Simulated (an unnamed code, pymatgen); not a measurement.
# ScMn2Ni2Ge: Debye–Waller damping

Space group Cmmm (no. 65), a = 4.8649 Å, b = 8.3730 Å, c = 4.0081 Å.

```csv
site,atom,x,y,z
2c,Ge,1/2,0,1/2
4f,Ni,1/4,1/4,1/2
4i,Mn,1/2,0.8294,0
2a,Sc,0,0,0
```

A made-up structure: cell and coordinates come from a PBEsol relaxation of a made-up starting structure.

These are simulated lines (pymatgen; kinematic powder X-ray diffraction, neutral independent atoms without anomalous dispersion, Lorentz-polarisation factor of an unpolarised beam without monochromator).

Radiation: Co Kα1 X-rays, λ = 1.78896 Å; lines of intensity 0.1 or more, those present in all columns. Columns: (0) no thermal factor; (1) isotropic B of 0.35 Å² (Ge), 0.29 Å² (Ni), 0.28 Å² (Mn) and 0.31 Å² (Sc); (2) isotropic B of 0.7 Å² (Ge), 0.58 Å² (Ni), 0.56 Å² (Mn) and 0.62 Å² (Sc); (3) larger B, to be found. The cell is held.

| 2θ (°) | hkl | s² (Å⁻²) | I (0) | I (1) | I (2) | I (3) |
| --- | --- | --- | --- | --- | --- | --- |
| 24.55 | 110 | 0.0141 | 47.8 | 49.1 | 50.4 | 53.2 |
| 24.67 | 020 | 0.0143 | 17.5 | 18.0 | 18.6 | 19.7 |
| 25.79 | 001 | 0.0156 | 6.4 | 6.6 | 6.7 | 7.0 |
| 35.91 | 111 | 0.0297 | 22.8 | 23.1 | 23.4 | 24.0 |
| 35.99 | 021 | 0.0298 | 4.0 | 4.1 | 4.2 | 4.4 |
| 43.15 | 200 | 0.0423 | 8.0 | 8.0 | 8.1 | 8.2 |
| 43.37 | 130 | 0.0427 | 10.0 | 10.1 | 10.3 | 10.6 |
| 50.34 | 220 | 0.0565 | 35.6 | 35.6 | 35.5 | 35.5 |
| 50.59 | 040 | 0.0571 | 20.3 | 20.3 | 20.3 | 20.3 |
| 50.95 | 201 | 0.0578 | 41.8 | 42.0 | 42.2 | 42.6 |
| 51.15 | 131 | 0.0582 | 100.0 | 100.0 | 100.0 | 100.0 |
| 53.02 | 002 | 0.0623 | 54.9 | 54.9 | 54.8 | 54.6 |
| 57.41 | 221 | 0.0721 | 65.6 | 65.1 | 64.6 | 63.6 |
| 57.64 | 041 | 0.0726 | 28.3 | 28.1 | 27.8 | 27.4 |
| 59.26 | 112 | 0.0764 | 8.8 | 8.7 | 8.6 | 8.3 |
| 59.32 | 022 | 0.0765 | 2.9 | 2.9 | 3.0 | 3.0 |
| 68.37 | 310 | 0.0986 | 2.9 | 2.8 | 2.7 | 2.6 |
| 68.63 | 240 | 0.0993 | 1.1 | 1.1 | 1.1 | 1.1 |
| 68.79 | 150 | 0.0997 | 3.8 | 3.7 | 3.6 | 3.4 |

**Question.** What mean B follows from the first and last columns?

ln(I/I₀) falls as −2B s², with s = sin θ/λ. The slope over the lines that keep I > 1.5 is -2.48 Å², so B ≈ 1.24 Å². The last column used isotropic B of 1.4 Å² (Ge), 1.16 Å² (Ni), 1.12 Å² (Mn) and 1.24 Å² (Sc); the stronger scatterers weigh most. In terms of ⟨u²⟩ = B/8π², that is 0.0157 Å².

Measured cost of this study's runs, whether or not they are used above (ScMn2Ni2Ge), all on 4 threads of Arm Neoverse V1, shared host:

| program | run | level | atoms | k-mesh | cutoff | runs | wall time |
| --- | --- | --- | --- | --- | --- | --- | --- |
| pymatgen | X-ray powder pattern | – | – | – | – | 4 | 1.4 to 1.5 s each |
| unnamed code | cell relaxation | PBEsol, spin-polarised | 6 | 6×6×7 | 420 eV | 1 | 1.8 min |

[Logs are printed without paths, hosts, clocks, repeated set-up lines and the standing remarks that a program may print on its own settings, such as how far it seeks lower states.]

[A formula made up here can match a known compound.]
